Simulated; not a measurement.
**O on Ni(100): change of the work function**

How does O on the hollow site change the work function of Ni(100) as the layer fills?

Method: plane-wave DFT, PBE, built-in PAW, in the first sound run; inputs show where later runs differ.

## (1) The structure

The cell holds 4 atoms: 4 Ni. Its edges and angles: a = 2.489 Å, b = 2.489 Å, c = 23.280 Å, α = 90.0°, β = 90.0°, γ = 90.0°. Vacuum lies along c.

Structure file:

```cif
data_structure
_symmetry_space_group_name_H-M 'P 1'
_symmetry_Int_Tables_number 1
_cell_length_a 2.4890
_cell_length_b 2.4890
_cell_length_c 23.2800
_cell_angle_alpha 90.000
_cell_angle_beta 90.000
_cell_angle_gamma 90.000
_cell_volume 144.22
loop_
_atom_site_label
_atom_site_type_symbol
_atom_site_fract_x
_atom_site_fract_y
_atom_site_fract_z
_atom_site_occupancy
Ni1 Ni 0.50000 0.50000 0.38660 1
Ni2 Ni 0.00000 0.00000 0.46220 1
Ni3 Ni 0.50000 0.50000 0.53780 1
Ni4 Ni 0.00000 0.00000 0.61340 1
```

## (2) The clean slab

The bare slab comes first, as the zero from which every change is counted. The two lowest layers are held at bulk places and the upper ones relax. The dipole correction removes the false field that a one-sided slab makes across the periodic vacuum, so each face gets a flat vacuum level of its own.

input.yaml

```yaml
crystal:
  lattice:
    - [2.4890158698, 0.0, 0.0]
    - [0.0, 2.4890158698, 0.0]
    - [0.0, 0.0, 23.28]
  atoms:
    - { symbol: Ni, position: [0.5, 0.5, 0.3865979381], spin: 0.7 }
    - { symbol: Ni, position: [0.0, 0.0, 0.4621993127], spin: 0.7 }
    - { symbol: Ni, position: [0.5, 0.5, 0.5378006873], spin: 0.7 }
    - { symbol: Ni, position: [0.0, 0.0, 0.6134020619], spin: 0.7 }
magnetization:
  spin_polarized: true
kpoints:
  mp_grid: { grid: [12, 12, 1] }
hamiltonian:
  xc: pbe
scf:
  occupations: { method: fermi_dirac, width: 0.1 }
  convergence: { dr2_threshold: 1.0e-08 }
efield:
  axis: 3
  dipole_correction: true
  ramp_position: 0.97
  ramp_width: 0.06
relax:
  f_tol: 0.02
  max_steps: 60
  constraints: [{ sites: [0, 1] }]
output:
  write_potential: true
  write_density: true
  volumetric_format: npy
```

On the command line:

```console
$ dft run input.yaml --threads 4 --pin off --max-ram 12288MiB --backend cpu --events-out ev --progress --plain --runs-dir out
```

Numbers of over 12 decimals in the logs are rounded to 6 here.

What it wrote:

```text
Engine: dft, aarch64-unknown-linux-gnu
Pseudopotentials: kind: paw
Pseudopotential: Ni, paw, valence charge 18, recommended cutoff 420 eV (normal), Ni.paw
Functional definition: PBE
  parameter kappa = 0.804
  parameter beta = 0.066725
  exchange = pbe_x(kappa = kappa, mu = beta*pi^2/3)
  correlation = pbe_c(beta = beta)
Crystal: 4 atoms, lattice volume = 144.224 Å³
Basis set: ecut = 420 eV, 2797 PW (Γ), exchange–correlation on 36×36×320 points (8 copies of the dense FFT grid, shifted against one another)
Bands: 45, of which v1, the nominal top of the filled ones, is band 36 counted from 1 (35 counted from 0)
Symmetry: 8 space group operations
k-points: 28 of 144
Non-local potential: Ni, projectors of the file, l = 0: 3, l = 1: 2, l = 2: 3, l = 3: 1
PAW form: soft (Blöchl's): semilocal exchange-correlation on the pseudo side does not see the compensation charge
PAW one-centre angular grid: Ni, 590 points (default); XC on 64 Gauss nodes
Initial density: superposition of atomic densities (neutral atoms: chi_scale 0, normalization atom)
Starting moments: Σ|m| = 2.8 μB on 4 of 4 sites
Initial wavefunctions: pseudopotential atomic-orbital guess
Functional: x = pbe(κ = 0.804, μ = 0.219515), c = pbe(β = 0.066725)
SCF iter   1: F=—  HF=-23353.273584 eV  |F-HF|=—  |Δ(HF+E_count)|=         —  Δρ=2.27e-2 (↑1.48e-2 ↓2.27e-2)  dr2=3.71e0  dr2_m=2.44e-1  M=2.982 μB ∫|m|=3.119 μB  β_m=1.00  ethr=3.10e-3  p=-0.000 e·Å  D=-6.64e-14 V/Å  ΔV_dip=0.00 eV  dr2_dipole=1.59e-8  V_vac-E_F(+/−)=7.12/7.12 eV  ⟨swp⟩=12.1  Hψ=13190  notcnv=0  defer=20
Mixer restart at iter 1: flushing history
efield: sawtooth ramp at fractional position 0.9700 (set: `efield.ramp_position`, or a place that a band, a saddle search or an elastic batch's reference lends), width 0.0600; the density the first Hamiltonian is built on has a dipole p = -0.000 e·Å; the dipole correction subtracts the counter field D = -6.64e-14 V/Å, which shifts the + side's vacuum level by +0.00 eV against the − side's; the planar-averaged density in the ramp window peaks in size at 2.1e-5 e/Å³
preconditioner: auto → LDOS  [metal: Δε(μ)=0.011 eV  Ē_g=6.947 eV  σ=0.100 eV  W_gap=0.03  n_scr=18 (ndim 8)  ℏωp=19.6 eV  f_vac=0.627  D(μ)=8.52/eV (n_scr^D=84)]
spin=Collinear: LDOS preconditioning applied to the charge; magnetization (m = ρ↑ − ρ↓) channel mixes plain (no charge-response kernel on spin).
SCF iter   2: F=—  HF=-23353.965802 eV  |F-HF|=—  |Δ(HF+E_count)|=   6.92e-1  Δρ=1.21e-2 (↑1.21e-2 ↓9.33e-3)  dr2=7.32e-1  dr2_m=5.55e-3  M=2.942 μB ∫|m|=3.205 μB  β_m=0.33  ethr=3.10e-3  p=-0.000 e·Å  D=-5.03e-4 V/Å  ΔV_dip=0.01 eV  dr2_dipole=3.44e-4  V_vac-E_F(+/−)=6.25/6.24 eV  ⟨swp⟩=2.6  Hψ=4391  notcnv=0  defer=71
density mixer auto → msr1: a metal under ldos (density of states about μ 3.98 of a free-electron gas's, 18 screened modes)
SCF iter   3: F=—  HF=-23355.551918 eV  |F-HF|=—  |Δ(HF+E_count)|=    1.59e0  Δρ=4.88e-3 (↑4.88e-3 ↓4.71e-3)  dr2=1.34e-1  dr2_m=2.77e-3  M=2.939 μB ∫|m|=3.247 μB  β_m=0.46  ethr=1.02e-3  p=0.000 e·Å  D=3.79e-5 V/Å  ΔV_dip=-0.00 eV  dr2_dipole=3.40e-4  V_vac-E_F(+/−)=5.73/5.73 eV  ⟨swp⟩=3.0  Hψ=4152  notcnv=0  defer=71
SCF iter   4: F=—  HF=-23356.854318 eV  |F-HF|=—  |Δ(HF+E_count)|=         —  Δρ=5.23e-3 (↑4.55e-3 ↓5.23e-3)  dr2=8.94e-2  dr2_m=2.31e-3  M=2.908 μB ∫|m|=3.268 μB  β_m=0.46  ethr=1.86e-4  p=0.000 e·Å  D=3.25e-4 V/Å  ΔV_dip=-0.01 eV  dr2_dipole=2.72e-4  V_vac-E_F(+/−)=5.25/5.26 eV  ⟨swp⟩=3.1  Hψ=4802  notcnv=0  defer=73
SCF iter   5: F=—  HF=-23357.159715 eV  |F-HF|=—  |Δ(HF+E_count)|=   3.05e-1  Δρ=4.07e-3 (↑1.37e-3 ↓4.07e-3)  dr2=2.79e-2  dr2_m=4.11e-3  M=2.834 μB ∫|m|=3.203 μB  β_m=0.73  ethr=1.24e-4  p=0.000 e·Å  D=4.54e-4 V/Å  ΔV_dip=-0.01 eV  dr2_dipole=8.32e-6  V_vac-E_F(+/−)=5.09/5.10 eV  ⟨swp⟩=2.2  Hψ=4058  notcnv=0  defer=82
SCF iter   6: F=—  HF=-23357.242206 eV  |F-HF|=—  |Δ(HF+E_count)|=   8.25e-2  Δρ=3.24e-3 (↑1.11e-3 ↓3.24e-3)  dr2=1.63e-2  dr2_m=1.92e-3  M=2.757 μB ∫|m|=3.129 μB  β_m=0.87  ethr=3.88e-5  p=0.000 e·Å  D=5.28e-6 V/Å  ΔV_dip=-0.00 eV  dr2_dipole=5.76e-6  V_vac-E_F(+/−)=4.96/4.96 eV  ⟨swp⟩=2.1  Hψ=4145  notcnv=0  defer=90
SCF iter   7: F=—  HF=-23357.242451 eV  |F-HF|=—  |Δ(HF+E_count)|=   2.45e-4  Δρ=1.82e-3 (↑1.56e-3 ↓1.82e-3)  dr2=9.87e-3  dr2_m=8.37e-5  M=2.755 μB ∫|m|=3.127 μB  β_m=0.66  ethr=2.26e-5  p=0.000 e·Å  D=3.27e-4 V/Å  ΔV_dip=-0.01 eV  dr2_dipole=7.54e-5  V_vac-E_F(+/−)=4.88/4.89 eV  ⟨swp⟩=2.4  Hψ=4725  notcnv=0  defer=98
SCF iter   8: F=—  HF=-23357.240247 eV  |F-HF|=—  |Δ(HF+E_count)|=   2.20e-3  Δρ=2.55e-4 (↑1.49e-4 ↓2.55e-4)  dr2=1.70e-4  dr2_m=2.56e-5  M=2.755 μB ∫|m|=3.126 μB  β_m=0.74  ethr=1.37e-5  p=-0.000 e·Å  D=-1.23e-5 V/Å  ΔV_dip=0.00 eV  dr2_dipole=2.02e-6  V_vac-E_F(+/−)=4.91/4.91 eV  ⟨swp⟩=2.0  Hψ=3863  notcnv=0  defer=95
SCF iter   9: F=—  HF=-23357.240285 eV  |F-HF|=—  |Δ(HF+E_count)|=   3.76e-5  Δρ=2.28e-4 (↑1.75e-4 ↓2.28e-4)  dr2=8.95e-5  dr2_m=2.42e-5  M=2.752 μB ∫|m|=3.123 μB  β_m=0.72  ethr=2.35e-7  p=0.000 e·Å  D=1.30e-4 V/Å  ΔV_dip=-0.00 eV  dr2_dipole=5.69e-6  V_vac-E_F(+/−)=4.89/4.89 eV  ⟨swp⟩=3.1  Hψ=5271  notcnv=0  defer=95
SCF iter  10: F=—  HF=-23357.240274 eV  |F-HF|=—  |Δ(HF+E_count)|=   1.09e-5  Δρ=1.36e-4 (↑1.03e-4 ↓1.36e-4)  dr2=4.25e-5  dr2_m=4.06e-6  M=2.751 μB ∫|m|=3.123 μB  β_m=0.67  ethr=1.24e-7  p=-0.000 e·Å  D=-5.54e-5 V/Å  ΔV_dip=0.00 eV  dr2_dipole=1.87e-7  V_vac-E_F(+/−)=4.88/4.88 eV  ⟨swp⟩=2.4  Hψ=4528  notcnv=0  defer=95
SCF iter  11: F=—  HF=-23357.240265 eV  |F-HF|=—  |Δ(HF+E_count)|=   9.06e-6  Δρ=4.36e-5 (↑3.22e-5 ↓4.36e-5)  dr2=6.02e-6  dr2_m=2.16e-7  M=2.751 μB ∫|m|=3.123 μB  β_m=0.74  ethr=5.90e-8  p=-0.000 e·Å  D=-1.22e-5 V/Å  ΔV_dip=0.00 eV  dr2_dipole=2.13e-7  V_vac-E_F(+/−)=4.88/4.88 eV  ⟨swp⟩=2.1  Hψ=3389  notcnv=0  defer=95
SCF iter  12: F=—  HF=-23357.240265 eV  |F-HF|=—  |Δ(HF+E_count)|=   8.11e-7  Δρ=7.83e-6 (↑5.13e-6 ↓7.83e-6)  dr2=2.13e-7  dr2_m=3.28e-8  M=2.751 μB ∫|m|=3.123 μB  β_m=0.71  ethr=8.36e-9  p=-0.000 e·Å  D=-6.07e-7 V/Å  ΔV_dip=0.00 eV  dr2_dipole=4.93e-9  V_vac-E_F(+/−)=4.88/4.88 eV  ⟨swp⟩=2.5  Hψ=4576  notcnv=0  defer=95
SCF iter  13: F=—  HF=-23357.240266 eV  |F-HF|=—  |Δ(HF+E_count)|=   2.53e-7  Δρ=4.72e-6 (↑3.25e-6 ↓4.72e-6)  dr2=1.06e-8  dr2_m=1.72e-8  M=2.751 μB ∫|m|=3.123 μB  β_m=0.85  ethr=2.96e-10  p=-0.000 e·Å  D=-1.92e-7 V/Å  ΔV_dip=0.00 eV  dr2_dipole=6.69e-11  V_vac-E_F(+/−)=4.88/4.88 eV  ⟨swp⟩=2.6  Hψ=4081  notcnv=0  defer=95
[...]
spin=Collinear: LDOS preconditioning applied to the charge; magnetization (m = ρ↑ − ρ↓) channel mixes plain (no charge-response kernel on spin).
SCF iter   2: F=—  HF=-23357.251606 eV  |F-HF|=—  |Δ(HF+E_count)|=   2.08e-3  Δρ=4.93e-4 (↑4.93e-4 ↓4.31e-4)  dr2=2.42e-3  dr2_m=1.26e-5  M=2.753 μB ∫|m|=3.125 μB  β_m=0.33  ethr=1.74e-5  p=0.001 e·Å  D=8.92e-4 V/Å  ΔV_dip=-0.02 eV  dr2_dipole=6.01e-4  V_vac-E_F(+/−)=4.85/4.87 eV  ⟨swp⟩=2.0  Hψ=4020  notcnv=0  defer=97
density mixer auto → msr1: a metal under ldos (density of states about μ 3.61 of a free-electron gas's, 18 screened modes)
SCF iter   3: F=—  HF=-23357.251435 eV  |F-HF|=—  |Δ(HF+E_count)|=   1.70e-4  Δρ=4.88e-4 (↑4.88e-4 ↓2.49e-4)  dr2=7.45e-4  dr2_m=9.23e-5  M=2.753 μB ∫|m|=3.125 μB  β_m=0.45  ethr=3.36e-6  p=0.001 e·Å  D=1.05e-3 V/Å  ΔV_dip=-0.02 eV  dr2_dipole=1.32e-4  V_vac-E_F(+/−)=4.85/4.87 eV  ⟨swp⟩=1.7  Hψ=2899  notcnv=0  defer=97
SCF iter   4: F=—  HF=-23357.251505 eV  |F-HF|=—  |Δ(HF+E_count)|=   7.03e-5  Δρ=2.40e-4 (↑2.32e-4 ↓2.40e-4)  dr2=9.17e-5  dr2_m=6.34e-5  M=2.751 μB ∫|m|=3.123 μB  β_m=0.53  ethr=1.03e-6  p=0.000 e·Å  D=5.67e-4 V/Å  ΔV_dip=-0.01 eV  dr2_dipole=1.16e-5  V_vac-E_F(+/−)=4.86/4.88 eV  ⟨swp⟩=1.7  Hψ=3009  notcnv=0  defer=97
SCF iter   5: F=—  HF=-23357.251553 eV  |F-HF|=—  |Δ(HF+E_count)|=   4.73e-5  Δρ=1.13e-4 (↑1.13e-4 ↓1.13e-4)  dr2=1.01e-5  dr2_m=1.59e-5  M=2.750 μB ∫|m|=3.121 μB  β_m=0.77  ethr=1.27e-7  p=0.000 e·Å  D=2.75e-4 V/Å  ΔV_dip=-0.01 eV  dr2_dipole=3.83e-6  V_vac-E_F(+/−)=4.88/4.88 eV  ⟨swp⟩=2.0  Hψ=4028  notcnv=0  defer=97
SCF iter   6: F=—  HF=-23357.251569 eV  |F-HF|=—  |Δ(HF+E_count)|=   1.68e-5  Δρ=7.85e-5 (↑5.67e-5 ↓7.85e-5)  dr2=3.06e-5  dr2_m=6.48e-7  M=2.749 μB ∫|m|=3.121 μB  β_m=0.66  ethr=1.40e-8  p=0.000 e·Å  D=1.79e-5 V/Å  ΔV_dip=-0.00 eV  dr2_dipole=5.26e-6  V_vac-E_F(+/−)=4.88/4.88 eV  ⟨swp⟩=2.9  Hψ=5168  notcnv=0  defer=97
SCF iter   7: F=—  HF=-23357.251567 eV  |F-HF|=—  |Δ(HF+E_count)|=   2.72e-6  Δρ=2.43e-5 (↑2.43e-5 ↓2.06e-5)  dr2=3.46e-6  dr2_m=1.90e-7  M=2.749 μB ∫|m|=3.120 μB  β_m=0.58  ethr=1.40e-8  p=0.000 e·Å  D=3.63e-5 V/Å  ΔV_dip=-0.00 eV  dr2_dipole=8.58e-7  V_vac-E_F(+/−)=4.88/4.88 eV  ⟨swp⟩=2.1  Hψ=4407  notcnv=0  defer=97
SCF iter   8: F=—  HF=-23357.251567 eV  |F-HF|=—  |Δ(HF+E_count)|=   1.71e-7  Δρ=1.64e-5 (↑7.45e-6 ↓1.64e-5)  dr2=4.31e-7  dr2_m=7.83e-8  M=2.749 μB ∫|m|=3.120 μB  β_m=0.56  ethr=4.80e-9  p=0.000 e·Å  D=4.07e-5 V/Å  ΔV_dip=-0.00 eV  dr2_dipole=1.86e-8  V_vac-E_F(+/−)=4.88/4.88 eV  ⟨swp⟩=2.3  Hψ=3810  notcnv=0  defer=97
SCF iter   9: F=—  HF=-23357.251567 eV  |F-HF|=—  |Δ(HF+E_count)|=   2.09e-7  Δρ=6.24e-6 (↑6.24e-6 ↓6.00e-6)  dr2=8.28e-8  dr2_m=2.06e-8  M=2.748 μB ∫|m|=3.120 μB  β_m=0.54  ethr=5.99e-10  p=0.000 e·Å  D=3.78e-5 V/Å  ΔV_dip=-0.00 eV  dr2_dipole=2.72e-9  V_vac-E_F(+/−)=4.88/4.88 eV  ⟨swp⟩=2.8  Hψ=4699  notcnv=0  defer=97
SCF iter  10: F=—  HF=-23357.251567 eV  |F-HF|=—  |Δ(HF+E_count)|=   6.34e-9  Δρ=4.09e-6 (↑1.47e-6 ↓4.09e-6)  dr2=1.12e-8  dr2_m=8.04e-9  M=2.748 μB ∫|m|=3.120 μB  β_m=0.58  ethr=1.15e-10  p=0.000 e·Å  D=4.37e-5 V/Å  ΔV_dip=-0.00 eV  dr2_dipole=1.51e-10  V_vac-E_F(+/−)=4.88/4.88 eV  ⟨swp⟩=2.6  Hψ=4378  notcnv=0  defer=97
SCF iter  11: F=—  HF=-23357.251567 eV  |F-HF|=—  |Δ(HF+E_count)|=   2.99e-8  Δρ=1.39e-6 (↑1.36e-6 ↓1.39e-6)  dr2=4.68e-9  dr2_m=1.47e-9  M=2.748 μB ∫|m|=3.120 μB  β_m=0.55  ethr=1.56e-11  p=0.000 e·Å  D=4.29e-5 V/Å  ΔV_dip=-0.00 eV  dr2_dipole=9.23e-10  V_vac-E_F(+/−)=4.88/4.88 eV  ⟨swp⟩=2.4  Hψ=4299  notcnv=0  defer=97
SCF iter  12: F=-23357.251567 eV  HF=-23357.251567 eV  |F-HF|=5.46e-10  |Δ(HF+E_count)|=  4.22e-10  Δρ=7.51e-7 (↑2.52e-7 ↓7.51e-7)  dr2=3.17e-9  dr2_m=1.71e-10  M=2.748 μB ∫|m|=3.120 μB  ethr=6.50e-12  p=0.000 e·Å  D=4.46e-5 V/Å  ΔV_dip=-0.00 eV  dr2_dipole=5.60e-10  V_vac-E_F(+/−)=4.88/4.88 eV  ⟨swp⟩=6.8  Hψ=16903  notcnv=0
SCF 3 converged in 12 iterations: F = -23357.251567 eV  dr2 = 3.17e-9
  greatest PAW one-centre occupation: 1.001 electrons in one spin orbital (limit 2), on the Ni atom at site 3 (counted from 0), in its partial waves of l = 1
relax step   3: F+E_penalty+E_count = -23357.25156682 eV  Δ(F+E_penalty+E_count) = -4.782e-3 eV  max|allowed force component| = 1.641e-2 eV/Å  Δτ_max = 0.0268 Å  (12 SCF iters, accepted)
NSCF: frozen V_eff on 28 k-points
the band table was solved once a step of the walk had ended and its energy, with any forces and stress, was formed, with the checks that follow a solve (14613 applications of the Hamiltonian). They found nothing against the state; the energy, forces and stress were not computed again (output.eigenvalues in the input reference)
WARN: The output density's exchange-correlation potential varies sharply where the density is thin. Do not read a vacuum level from v_tot or v_xc, or from such a field of the output density. On a cell that repeats whose density bears no net charge and no dipole along the vacuum's axis use v_es (v_loc + v_h of the components); under efield.dipole_correction with no amplitude use v_es + v_field, which holds any externa [...]
SCF converged after 12 iterations
Magnetization: 2.7484 μB (37.3742 up, 34.6258 down)
Absolute magnetization: 3.1226 μB (∫|ρ↑−ρ↓|, with the PAW one-centre terms)
Spin contamination: 0.0390 ħ² per cell (⟨S²⟩ above its minimum at these occupations)
Per-site moments (μB) at R_I (Å): [(0.762882, 1.026719), (0.693008, 1.026719), (0.696430, 1.007501), (0.757957, 1.007501)]
Free energy (F): -23357.251567 eV
Harris-Foulkes:  -23357.251567 eV  (|F-HF|=5.46e-10)
Internal energy: -23357.011351 eV  (E = F + TS)
E sigma→0 (E₀):  -23357.131459 eV
Entropy (-TS):   -0.240216 eV (-60.054 meV/atom)
Fermi energy:    2.140071 eV
Dipole field:    D = 0.000007 V/Å  (p = 0.000006 e·Å, saw-weighted, corrected)
Work function:   Φ+ = 4.8828 eV   Φ− = 4.8830 eV
Levels:          The Fermi level and band energies are counted from a zero that moves with the ramp; work functions are not
--- Per-component energies (eV) ---
  E_band       = -2276.906321
  E_kinetic    = 1125.839521
  E_local      = -160320.726058  (includes V_loc(G=0)·N_el)
  E_nonlocal   = 2550.732742
  E_hartree    = 78456.156364
  E_xc         = -335.347096
  E_vxc        = -432.080370  (∫ρ·V_xc dr)
  E_paw        = -6525.524441  (= ΣΔE_a)
  E_vpaw       = -2112.983663  (= ΣTr[D̂ρ^β])
  E_aug_tail   = 0.002110  (compensation charges beyond the density's cutoff)
  E_efield     = 0.000000  (sawtooth field / dipole correction)
  E_vefield    = 0.000003  (∫n·V_field dr)
  E_ewald      = 61691.855507
  E_smearing   = -0.240216  (= −TS)
  E_closure    = 0.000000  (closes the sum)
  Σ components = -23357.251567   (vs F -23357.251567, Δ=0.00e0)
--- Forces (eV/Å), atoms counted from 1 ---
  atom   1  Ni    -0.00000000     0.00000000     0.33191270
  atom   2  Ni    -0.00000000     0.00000000    -0.32933477
  atom   3  Ni    -0.00000000     0.00000000    -0.01641471
  atom   4  Ni     0.00000000     0.00000000     0.01384867
  max |Σ_I F_I| component: 1.19e-5 eV/Å
--- Band table (eV; the first three rows and the last of 56) ---
  k-point 0 ↑: bands = [... 32 lower, 1.1728, 1.2119, 1.2119, 1.4613, 1.5649, 1.5845, 1.5845, 2.2601, ... 5 higher]
  k-point 1 ↑: bands = [... 32 lower, 0.9720, 1.0134, 1.3137, 1.3535, 1.3948, 1.5289, 1.6083, 2.6289, ... 5 higher]
  k-point 2 ↑: bands = [... 32 lower, 0.8601, 0.8667, 1.2735, 1.3092, 1.4367, 1.5181, 1.6057, 3.3597, ... 5 higher]
  k-point 27 ↓: bands = [... 32 lower, 2.4956, 2.5557, 2.7827, 2.8183, 5.6265, 5.6265, 8.0826, 8.0826, ... 5 higher]
--- Relaxed structure (3 steps of the walk, 3 accepted, 0 SCFs on fresh bases) ---
  F+E_penalty+E_count = -23357.25156682 eV   max|allowed force component| = 1.641e-2 eV/Å
  atoms:
    - { symbol: Ni, position: [0.5, 0.5, 0.386598] }
    - { symbol: Ni, position: [0.0, 0.0, 0.4621993127] }
    - { symbol: Ni, position: [0.5, 0.5, 0.538752] }
    - { symbol: Ni, position: [0, 0.0, 0.611496] }
```

Run time: 44 s. Hardware: 4 threads of Arm Neoverse V1, shared host; peak memory 0.6 GiB.

Relaxation path:

```csv
step,energy less that of the first step (eV),largest force component (eV/Å)
1,0.0000,0.3940
2,-0.0065,0.2673
3,-0.0113,0.0164
```

The run keeps the 8 symmetry operations that it works with, so distortions that break them were not tested.

The atoms that moved most (Å):

```csv
atom,dx,dy,dz,length
Ni4,0.000,0.000,-0.044,0.044
Ni3,0.000,0.000,0.022,0.022
```

Final coordinates:

```xyz
4
Lattice="2.4890 0.0000 0.0000 0.0000 2.4890 0.0000 0.0000 0.0000 23.2800" Properties=species:S:1:pos:R:3
Ni    1.2445    1.2445    9.0000
Ni    0.0000    0.0000   10.7600
Ni    1.2445    1.2445   12.5421
Ni    0.0000    0.0000   14.2356
```

Numbers from this step:

```yaml
energy_at_zero_smearing: -23357.1315 eV
total_moment: 2.748 μB
site_moments: 0.7629, 0.6930, 0.6964, 0.7580 μB
work_function_upper_face: 4.883 eV
dipole_along_the_normal: 5.64e-6 e·Å
```

Running mean over 1.76 Å of the planar mean; the ramp of the sawtooth is left out. Table of electron's electrostatic potential energy less the Fermi level by z:

```csv
z (Å),electron's electrostatic potential energy less the Fermi level (eV)
3.0,4.88
3.5,4.88
4.0,4.88
4.5,4.88
5.0,4.88
5.5,4.87
6.0,4.84
6.5,4.74
7.0,4.38
7.5,2.92
8.0,-1.70
8.5,-7.37
9.0,-9.86
9.5,-10.2
10.0,-10.3
10.5,-10.3
11.0,-10.3
11.5,-10.1
12.0,-10.2
12.5,-10.4
13.0,-10.9
13.5,-11.0
14.0,-10.5
14.5,-9.08
15.0,-4.60
15.5,1.15
16.0,3.97
16.5,4.63
17.0,4.81
17.5,4.86
18.0,4.88
18.5,4.88
19.0,4.88
19.5,4.88
20.0,4.88
```

Site moment by atom:

```csv
atom,site moment (μB)
Ni1,0.763
Ni2,0.693
Ni3,0.696
Ni4,0.758
```

The relaxation took 3 steps and lowered the energy by 0.011 eV; the largest force on the free atoms ends at 0.016 eV/Å.

The work function of the upper face is 4.88 eV.

(Part 1 of 5 ends here.)

[Logs are printed without paths, hosts, clocks, repeated set-up lines and the standing remarks that a program may print on its own settings, such as how far it seeks lower states.]

[Hosts, paths, dates, database ids (printed as entryN), source tags and the programs' standing remarks are cut or masked in the printed files.]

[Maps of the electrostatic potential energy from the program leave out the sawtooth potential of an applied field or a dipole correction, so their vacuum need not be flat; planar profiles and work functions include it.]
